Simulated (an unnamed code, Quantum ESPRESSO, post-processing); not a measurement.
# Thickness dependence of 1T-SiSe2, part 3 of 7

Wanted: polarisability and band edges of 1T-SiSe2, layer by layer.

Quantum ESPRESSO 7.5; plane-wave DFT, PBE, PseudoDojo norm-conserving pseudopotentials; geometry by the unnamed code with PAW datasets.

So far. Step 3 (Self-consistent run, 1 layer: no field): The run needed 10 iterations to bring the estimated error under 1e-09 Ry; the largest force on any atom, held or free, is 0.01 eV/Å. Step 6 (Potential by pp.x, 1 layer): The slope in the vacuum is 0.100 eV/Å for an applied 0.10 V/Å, as it should be.

**7. Band structure, 1 layer: no field**

The density is frozen and the levels are solved along a path.

Contents of n1.f0.bands.in:

```
&control
  prefix = 'n1.f0.bands'
  outdir = './out'
  pseudo_dir = './pseudo'
  calculation = 'bands'
  tefield = .true.
  dipfield = .true.
/
&system
  ibrav = 0
  nat = 3
  ntyp = 2
  ecutwfc = 78
  ecutrho = 312
  occupations = 'smearing'
  smearing = 'fd'
  degauss = 0.004
  edir = 3
  emaxpos = 0.97
  eopreg = 0.04
  eamp = 0.0
  nbnd = 22
/
&electrons
  conv_thr = 1e-07
  mixing_beta = 0.4
  electron_maxstep = 120
  mixing_mode = 'local-TF'
/
ATOMIC_SPECIES
  Se  78.9710  Se.dojo-sr-pbe-0.4.1-standard.upf
  Si  28.0850  Si.dojo-sr-pbe-0.4.1-standard.upf
CELL_PARAMETERS angstrom
  3.50793631955176 0.00000000000000 -0.00000000000000
  -1.75396815977588 3.03796196758991 0.00000000000000
  -0.00000000000000 0.00000000000000 18.80804977810000
ATOMIC_POSITIONS crystal
  Se  0.666666666667 0.333333333333 0.423608592488
  Si  0.000000000000 -0.000000000000 0.500000103918
  Se  0.333333333333 0.666666666667 0.576391303593
K_POINTS crystal_b
4
  0.0000000000 0.0000000000 0.0000000000 12
  0.5000000000 0.0000000000 0.0000000000 12
  0.3333333333 0.3333333333 0.0000000000 12
  0.0000000000 0.0000000000 0.0000000000 1
```

Command:

```
$ cp -r out/n1.f0.save out/n1.f0.bands.save
$ cp out/n1.f0.xml out/n1.f0.bands.xml
$ OMP_NUM_THREADS=1 mpirun -n 4 pw.x -nk 4 -in n1.f0.bands.in > n1.f0.bands.out
```

Output:

```text
[banner, memory and clock lines left out]
Program PWSCF v.7.5 starts

          URL

     Presently no symmetry can be used with electric field

     Atomic positions and unit cell read from directory:
     ./out/n1.f0.bands.save/

     G-vector sticks info

     bravais-lattice index     =            0
     lattice parameter (alat)  =       6.6290  a.u.
     unit-cell volume          =    1352.6156 (a.u.)^3
     number of atoms/cell      =            3
     number of atomic types    =            2
     number of electrons       =        36.00
     number of Kohn-Sham states=           22
     kinetic-energy cutoff     =      78.0000  Ry
     charge density cutoff     =     312.0000  Ry
     Exchange-correlation= PBE
                           (   1   4   3   4   0   0   0)

     celldm(1)=   6.629039  celldm(2)=   0.000000  celldm(3)=   0.000000
     celldm(4)=   0.000000  celldm(5)=   0.000000  celldm(6)=   0.000000

     crystal axes: (cart. coord. in units of alat)
               a(1) = (   1.000000   0.000000  -0.000000 )
               a(2) = (  -0.500000   0.866025   0.000000 )
               a(3) = (  -0.000000   0.000000   5.361571 )

     reciprocal axes: (cart. coord. in units 2 pi/alat)
               b(1) = (  1.000000  0.577350  0.000000 )
               b(2) = ( -0.000000  1.154701 -0.000000 )
               b(3) = (  0.000000  0.000000  0.186512 )

     PseudoPot. # 1 for Se read from file:
     ./pseudo/Se.dojo-sr-pbe-0.4.1-standard.upf
     Pseudo is Norm-conserving + core correction, Zval = 16.0
     Generated using ONCVPSP code by D. R. Hamann
     Using radial grid of 1214 points,  6 beta functions with:
                l(1) =   0
                l(2) =   0
                l(3) =   1
                l(4) =   1
                l(5) =   2
                l(6) =   2

     PseudoPot. # 2 for Si read from file:
     ./pseudo/Si.dojo-sr-pbe-0.4.1-standard.upf
     Pseudo is Norm-conserving + core correction, Zval =  4.0
     Generated using ONCVPSP code by D. R. Hamann
     Using radial grid of 1510 points,  6 beta functions with:
                l(1) =   0
                l(2) =   0
                l(3) =   1
                l(4) =   1
                l(5) =   2
                l(6) =   2

     atomic species   valence    mass     pseudopotential
     Se               16.00    78.97100     Se( 1.00)
     Si                4.00    28.08500     Si( 1.00)

     No symmetry found

   Cartesian axes

     site n.     atom                  positions (alat units)
         1        Se     tau(   1) = (   0.5000000   0.2886751   2.2712076  )
         2        Si     tau(   2) = (   0.0000000   0.0000000   2.6807861  )
         3        Se     tau(   3) = (  -0.0000000   0.5773503   3.0903629  )

     number of k points=    37  Fermi-Dirac smearing, width (Ry)=  0.0040
                       cart. coord. in units 2pi/alat
        k(    1) = (   0.0000000   0.0000000   0.0000000), wk =   0.0540541
        k(    2) = (   0.0416667   0.0240563   0.0000000), wk =   0.0540541
        k(    3) = (   0.0833333   0.0481125   0.0000000), wk =   0.0540541
        k(    4) = (   0.1250000   0.0721688   0.0000000), wk =   0.0540541
        k(    5) = (   0.1666667   0.0962250   0.0000000), wk =   0.0540541
        k(    6) = (   0.2083333   0.1202813   0.0000000), wk =   0.0540541
        k(    7) = (   0.2500000   0.1443376   0.0000000), wk =   0.0540541
        k(    8) = (   0.2916667   0.1683938   0.0000000), wk =   0.0540541
        k(    9) = (   0.3333333   0.1924501   0.0000000), wk =   0.0540541
        k(   10) = (   0.3750000   0.2165064   0.0000000), wk =   0.0540541
        k(   11) = (   0.4166667   0.2405626   0.0000000), wk =   0.0540541
        k(   12) = (   0.4583333   0.2646189   0.0000000), wk =   0.0540541
        k(   13) = (   0.5000000   0.2886751   0.0000000), wk =   0.0540541
        k(   14) = (   0.4861111   0.3127314   0.0000000), wk =   0.0540541
        k(   15) = (   0.4722222   0.3367877   0.0000000), wk =   0.0540541
        k(   16) = (   0.4583333   0.3608439   0.0000000), wk =   0.0540541
        k(   17) = (   0.4444444   0.3849002   0.0000000), wk =   0.0540541
        k(   18) = (   0.4305556   0.4089564   0.0000000), wk =   0.0540541
        k(   19) = (   0.4166667   0.4330127   0.0000000), wk =   0.0540541
        k(   20) = (   0.4027778   0.4570690   0.0000000), wk =   0.0540541
        k(   21) = (   0.3888889   0.4811252   0.0000000), wk =   0.0540541
        k(   22) = (   0.3750000   0.5051815   0.0000000), wk =   0.0540541
        k(   23) = (   0.3611111   0.5292377   0.0000000), wk =   0.0540541
        k(   24) = (   0.3472222   0.5532940   0.0000000), wk =   0.0540541
        k(   25) = (   0.3333333   0.5773503   0.0000000), wk =   0.0540541
        k(   26) = (   0.3055556   0.5292377   0.0000000), wk =   0.0540541
        k(   27) = (   0.2777778   0.4811252   0.0000000), wk =   0.0540541
        k(   28) = (   0.2500000   0.4330127   0.0000000), wk =   0.0540541
        k(   29) = (   0.2222222   0.3849002   0.0000000), wk =   0.0540541
        k(   30) = (   0.1944444   0.3367877   0.0000000), wk =   0.0540541
        k(   31) = (   0.1666667   0.2886751   0.0000000), wk =   0.0540541
        k(   32) = (   0.1388889   0.2405626   0.0000000), wk =   0.0540541
        k(   33) = (   0.1111111   0.1924501   0.0000000), wk =   0.0540541
        k(   34) = (   0.0833333   0.1443376   0.0000000), wk =   0.0540541
        k(   35) = (   0.0555556   0.0962250   0.0000000), wk =   0.0540541
        k(   36) = (   0.0277778   0.0481125   0.0000000), wk =   0.0540541
        k(   37) = (   0.0000000   0.0000000   0.0000000), wk =   0.0540541

     Dense  grid:   126049 G-vectors     FFT dimensions: (  40,  40, 200)

     The potential is recalculated from file :
     ./out/n1.f0.bands.save/charge-density

     Adding external electric field

     Computed dipole along edir(3) :
        Dipole                0.0000 Ry au,          0.0001 Debye
        Dipole field          0.0000 Ry au,

        Potential amp.       -0.0000 Ry
        Total length         34.1204 bohr

     Starting wfcs are   22 randomized atomic wfcs

     Band Structure Calculation
     Davidson diagonalization with overlap

     ethr =  2.78E-10,  avg # of iterations = 36.1

     End of band structure calculation

          k = 0.0000 0.0000 0.0000 ( 15819 PWs)   bands (ev):

   -48.2761 -48.2761 -48.2758 -48.2758 -48.2161 -48.2161 -48.2153 -48.2153
   -48.1981 -48.1976 -16.0507 -14.0868  -7.1026  -2.5698  -1.6559  -1.6559
    -1.4656  -1.4656   1.0778   2.3437   3.1871   3.1871

          k = 0.0417 0.0241 0.0000 ( 15801 PWs)   bands (ev):

[...]
-48.2761 -48.2758 -48.2749 -48.2746 -48.2165 -48.2164 -48.2158 -48.2153
   -48.1974 -48.1970 -15.0226 -13.4946  -7.6591  -5.6763  -3.9908  -3.5076
    -2.2121  -1.4240   0.3854   3.3464   4.0508   4.5280

          k = 0.3333 0.1925 0.0000 ( 15716 PWs)   bands (ev):

   -48.2761 -48.2758 -48.2747 -48.2744 -48.2166 -48.2164 -48.2159 -48.2153
   -48.1972 -48.1969 -14.7412 -13.3895  -8.0609  -5.9902  -4.1328  -3.6973
    -2.1832  -1.5297   0.0341   3.3271   3.8063   4.6566

          k = 0.3750 0.2165 0.0000 ( 15720 PWs)   bands (ev):

   -48.2761 -48.2758 -48.2745 -48.2742 -48.2167 -48.2164 -48.2160 -48.2153
   -48.1971 -48.1968 -14.4486 -13.3219  -8.4566  -6.2713  -4.1384  -3.8474
    -2.1882  -1.6216  -0.2608   3.2762   3.6469   4.7312

          k = 0.4167 0.2406 0.0000 ( 15746 PWs)   bands (ev):

   -48.2761 -48.2758 -48.2744 -48.2741 -48.2168 -48.2165 -48.2160 -48.2153
   -48.1970 -48.1968 -14.1633 -13.3103  -8.7808  -6.5067  -4.0654  -3.9560
    -2.2260  -1.6920  -0.4816   3.1876   3.6279   4.7355

          k = 0.4583 0.2646 0.0000 ( 15734 PWs)   bands (ev):

   -48.2761 -48.2757 -48.2743 -48.2740 -48.2168 -48.2165 -48.2160 -48.2153
   -48.1970 -48.1967 -13.9195 -13.3576  -8.9909  -6.6646  -4.0217  -3.9810
    -2.2753  -1.7360  -0.6162   3.1090   3.7012   4.4952

          k = 0.5000 0.2887 0.0000 ( 15742 PWs)   bands (ev):

   -48.2760 -48.2757 -48.2743 -48.2740 -48.2168 -48.2165 -48.2161 -48.2153
   -48.1970 -48.1967 -13.8036 -13.4047  -9.0633  -6.7203  -4.0437  -3.9442
    -2.2987  -1.7510  -0.6609   3.0797   3.7562   4.3833

          k = 0.4861 0.3127 0.0000 ( 15740 PWs)   bands (ev):

   -48.2760 -48.2757 -48.2743 -48.2740 -48.2168 -48.2165 -48.2161 -48.2153
   -48.1970 -48.1967 -13.7991 -13.4013  -9.0636  -6.7128  -4.1033  -3.9504
    -2.2897  -1.7900  -0.6000   3.1391   3.7689   4.3916

          k = 0.4722 0.3368 0.0000 ( 15746 PWs)   bands (ev):

   -48.2760 -48.2757 -48.2743 -48.2740 -48.2168 -48.2165 -48.2161 -48.2153
   -48.1970 -48.1967 -13.7856 -13.3913  -9.0646  -6.6902  -4.2647  -3.9707
    -2.2679  -1.8974  -0.4315   3.3074   3.8054   4.4174

          k = 0.4583 0.3608 0.0000 ( 15746 PWs)   bands (ev):

   -48.2760 -48.2757 -48.2743 -48.2740 -48.2168 -48.2165 -48.2161 -48.2154
   -48.1970 -48.1967 -13.7634 -13.3754  -9.0673  -6.6525  -4.4907  -4.0104
    -2.2420  -2.0487  -0.1899   3.5578   3.8598   4.4641

          k = 0.4444 0.3849 0.0000 ( 15752 PWs)   bands (ev):

   -48.2759 -48.2756 -48.2744 -48.2741 -48.2168 -48.2165 -48.2161 -48.2154
   -48.1970 -48.1967 -13.7329 -13.3546  -9.0731  -6.6001  -4.7454  -4.0778
    -2.2173  -2.2130   0.0839   3.8499   3.9131   4.5422

          k = 0.4306 0.4090 0.0000 ( 15740 PWs)   bands (ev):

   -48.2758 -48.2755 -48.2744 -48.2741 -48.2168 -48.2164 -48.2160 -48.2154
   -48.1970 -48.1967 -13.6948 -13.3305  -9.0835  -6.5331  -5.0020  -4.1819
    -2.3609  -2.1960   0.3513   3.9329   4.1244   4.5931

          k = 0.4167 0.4330 0.0000 ( 15718 PWs)   bands (ev):

   -48.2757 -48.2754 -48.2745 -48.2742 -48.2169 -48.2164 -48.2160 -48.2154
   -48.1969 -48.1966 -13.6499 -13.3052  -9.1002  -6.4519  -5.2416  -4.3282
    -2.4711  -2.1800   0.5801   3.9184   4.3192   4.7682

          k = 0.4028 0.4571 0.0000 ( 15718 PWs)   bands (ev):

   -48.2756 -48.2753 -48.2745 -48.2743 -48.2169 -48.2164 -48.2160 -48.2154
   -48.1969 -48.1966 -13.5993 -13.2813  -9.1241  -6.3571  -5.4509  -4.5136
    -2.5347  -2.1715   0.7485   3.9089   4.4373   5.0572

          k = 0.3889 0.4811 0.0000 ( 15694 PWs)   bands (ev):

   -48.2755 -48.2751 -48.2746 -48.2743 -48.2169 -48.2164 -48.2160 -48.2155
   -48.1969 -48.1966 -13.5443 -13.2622  -9.1547  -6.2498  -5.6210  -4.7265
    -2.5541  -2.1737   0.8503   3.9324   4.5124   5.3389

          k = 0.3750 0.5052 0.0000 ( 15688 PWs)   bands (ev):

   -48.2753 -48.2750 -48.2747 -48.2744 -48.2169 -48.2164 -48.2161 -48.2155
   -48.1968 -48.1966 -13.4864 -13.2517  -9.1895  -6.1321  -5.7466  -4.9509
    -2.5371  -2.1900   0.8957   3.9954   4.5532   5.4307

          k = 0.3611 0.5292 0.0000 ( 15680 PWs)   bands (ev):

   -48.2752 -48.2749 -48.2747 -48.2745 -48.2169 -48.2163 -48.2161 -48.2155
   -48.1968 -48.1966 -13.4274 -13.2543  -9.2235  -6.0092  -5.8262  -5.1686
    -2.4925  -2.2236   0.9044   4.0931   4.5493   5.4375

          k = 0.3472 0.5533 0.0000 ( 15692 PWs)   bands (ev):

   -48.2751 -48.2748 -48.2748 -48.2746 -48.2170 -48.2163 -48.2161 -48.2155
   -48.1968 -48.1966 -13.3695 -13.2741  -9.2496  -5.8978  -5.8615  -5.3523
    -2.4281  -2.2769   0.8978   4.2173   4.4851   5.4163

          k = 0.3333 0.5774 0.0000 ( 15687 PWs)   bands (ev):

   -48.2751 -48.2749 -48.2747 -48.2746 -48.2170 -48.2163 -48.2161 -48.2155
   -48.1968 -48.1966 -13.3149 -13.3147  -9.2600  -5.8563  -5.8563  -5.4351
    -2.3502  -2.3502   0.8929   4.3601   4.3601   5.4070

          k = 0.3056 0.5292 0.0000 ( 15691 PWs)   bands (ev):

   -48.2752 -48.2749 -48.2748 -48.2745 -48.2169 -48.2164 -48.2161 -48.2155
   -48.1968 -48.1966 -13.4677 -13.2250  -9.2063  -6.0501  -5.7478  -5.2070
    -2.5459  -2.1746   0.9250   4.0129   4.6747   5.4190

          k = 0.2778 0.4811 0.0000 ( 15691 PWs)   bands (ev):

   -48.2754 -48.2751 -48.2747 -48.2744 -48.2169 -48.2164 -48.2160 -48.2155
   -48.1969 -48.1966 -13.7118 -13.1764  -9.0294  -6.2200  -5.5533  -4.8199
    -2.7653  -2.0031   1.0241   3.6753   4.9774   5.3750

          k = 0.2500 0.4330 0.0000 ( 15717 PWs)   bands (ev):

   -48.2756 -48.2753 -48.2746 -48.2744 -48.2168 -48.2164 -48.2159 -48.2155
   -48.1970 -48.1967 -14.0223 -13.1819  -8.7335  -6.2395  -5.3322  -4.3846
    -2.9355  -1.8685   1.1642   3.4366   5.1695   5.2107

          k = 0.2222 0.3849 0.0000 ( 15741 PWs)   bands (ev):

   -48.2758 -48.2755 -48.2747 -48.2745 -48.2167 -48.2164 -48.2159 -48.2154
   -48.1971 -48.1968 -14.3657 -13.2440  -8.3490  -6.0898  -5.1438  -3.9254
    -2.9759  -1.7951   1.3069   3.3274   4.9580   5.1263

          k = 0.1944 0.3368 0.0000 ( 15749 PWs)   bands (ev):

   -48.2759 -48.2756 -48.2748 -48.2746 -48.2166 -48.2164 -48.2158 -48.2154
   -48.1972 -48.1969 -14.7124 -13.3534  -7.9244  -5.7761  -5.0083  -3.4640
    -2.8392  -1.7881   1.4262   3.3276   4.7130   4.8442

          k = 0.1667 0.2887 0.0000 ( 15733 PWs)   bands (ev):

   -48.2760 -48.2757 -48.2750 -48.2747 -48.2165 -48.2164 -48.2157 -48.2154
   -48.1974 -48.1970 -15.0405 -13.4928  -7.5283  -5.3165  -4.8583  -3.0303
    -2.5548  -1.8265   1.5225   3.3614   4.4433   4.5653

          k = 0.1389 0.2406 0.0000 ( 15765 PWs)   bands (ev):

   -48.2760 -48.2757 -48.2752 -48.2750 -48.2164 -48.2163 -48.2156 -48.2154
   -48.1975 -48.1972 -15.3350 -13.6432  -7.2402  -4.7357  -4.5763  -2.6760
    -2.2021  -1.8585   1.6209   3.3394   4.0131   4.5354

          k = 0.1111 0.1925 0.0000 ( 15759 PWs)   bands (ev):

   -48.2760 -48.2758 -48.2755 -48.2752 -48.2163 -48.2163 -48.2156 -48.2154
   -48.1977 -48.1973 -15.5859 -13.7873  -7.0966  -4.0979  -4.0630  -2.4845
    -1.8605  -1.7987   1.7449   3.2484   3.5780   4.5188

          k = 0.0833 0.1443 0.0000 ( 15735 PWs)   bands (ev):

   -48.2760 -48.2758 -48.2757 -48.2754 -48.2162 -48.2162 -48.2155 -48.2153
   -48.1978 -48.1974 -15.7865 -13.9119  -7.0604  -3.4561  -3.3369  -2.4601
    -1.6410  -1.5890   1.8503   3.1188   3.1738   4.1056

          k = 0.0556 0.0962 0.0000 ( 15749 PWs)   bands (ev):

   -48.2761 -48.2759 -48.2758 -48.2756 -48.2161 -48.2161 -48.2154 -48.2154
   -48.1979 -48.1975 -15.9324 -14.0070  -7.0729  -2.7356  -2.6496  -2.4597
    -1.4939  -1.4199   1.7165   2.9206   2.9931   3.5534

          k = 0.0278 0.0481 0.0000 ( 15789 PWs)   bands (ev):

   -48.2761 -48.2760 -48.2758 -48.2758 -48.2161 -48.2161 -48.2154 -48.2154
   -48.1980 -48.1976 -16.0210 -14.0665  -7.0937  -2.5592  -2.0549  -1.9656
    -1.4290  -1.3755   1.3092   2.5569   3.0991   3.2519

          k = 0.0000 0.0000 0.0000 ( 15819 PWs)   bands (ev):

   -48.2761 -48.2761 -48.2758 -48.2758 -48.2161 -48.2161 -48.2153 -48.2153
   -48.1981 -48.1976 -16.0507 -14.0868  -7.1026  -2.5698  -1.6559  -1.6559
    -1.4656  -1.4656   1.0778   2.3437   3.1871   3.1871

     XML data file, pseudopotentials, collected wavefunctions

```

Hardware: 4 MPI ranks of Arm Neoverse V1, shared host.

Read from the output:

| Property | Result |
| --- | --- |
| dipole along the normal | 2.08e-5 e·Å |
| conduction bottom, on the run's zero | -0.6609 eV |
| gap by band count | 0.4805 eV |

Band numbers count within the set of bands kept for display. The electronic bands at the labelled points (eV, zero at the highest filled level of the SCF mesh; v1 is the highest filled band, c1 the lowest empty one):

```csv
point,v4,v3,v2,v1,c1,c2,c3,c4
Γ,-0.50,-0.50,-0.31,-0.31,2.23,3.50,4.34,4.34
halfway,-2.54,-2.13,-1.11,-0.16,1.93,4.47,5.45,5.49
M,-2.89,-2.79,-1.14,-0.60,0.49,4.23,4.91,5.54
halfway,-4.09,-3.17,-1.32,-1.03,1.73,5.07,5.47,5.92
K,-4.70,-4.28,-1.20,-1.20,2.05,5.51,5.51,6.56
halfway,-3.70,-1.88,-1.40,-0.67,2.68,4.52,5.60,5.72
Γ,-0.50,-0.50,-0.31,-0.31,2.23,3.50,4.34,4.34
```

The electronic bands as a text plot (rows in eV, shown from -8.0 to 4.3 only):

```
    4.1 |++++++++        ++++++                           +++++++
    3.6 |+++                                                  +++
    3.1 |    ++                                         ++++++
    2.5 | +++  +++                            ++++++++++      ++
    2.0 |+        ++                ++++++++++                  +
    1.5 |           ++            ++
    1.0 |             +++       ++
    0.5 |                +++++++
    0.0 | ************                                      ****
   -0.5 |****         **********              ****************  *
   -1.1 | ************************************        **  ******
   -1.6 |********                  *****  ****************  *****
   -2.1 |    **  ***                              ****    **
   -2.6 |         **************                **
   -3.1 |      **     ***************         **        **
   -3.6 |        *               **  **     **    ******
   -4.1 |         **               **  *****  ****  **
   -4.6 |           ****             *********    **
   -5.2 |               ***       *****     ******
   -5.7 |   *****          *******                        ****
   -6.2 |***     ***                                ******    ***
   -6.7 |           ****                          **
   -7.2 |               *                       **
   -7.7 |                ************       ****
         Γ                   M           K                      Γ
```

Along this path the valence top lies between Γ and M and the conduction bottom at M.

**8. Polarisability from the dipole between 0 and 0.1 V/A, 1 layer**

This step gave:

```
change of slope in the vacuum : 0.09999 eV/Å
polarisability a cell         : 4.320 Å³
sheet polarisability 4πα/A    : 5.094 Å
```

Change of the potential energy, second field less first against z:

```csv
z (Å),"change of the potential energy, second field less first (eV)"
0,-0.342
1,-0.585
2,-0.485
3,-0.385
4,-0.285
5,-0.186
6,-0.0911
7,-0.0241
8,-0.00599
9,-0.00486
10,0.00567
11,0.00760
12,0.0336
13,0.110
14,0.206
15,0.306
16,0.406
17,0.506
18,0.606
```

(Part 3 of 7 ends here.)

[Logs are printed without paths, hosts, clocks, repeated set-up lines and the standing remarks that a program may print on its own settings, such as how far it seeks lower states.]

[Hosts, paths, dates, database ids (printed as entryN), source tags and the programs' standing remarks are cut or masked in the printed files.]

[Maps of the electrostatic potential energy from the unnamed code leave out the sawtooth potential of an applied field or a dipole correction, so their vacuum need not be flat; planar profiles and work functions include it.]
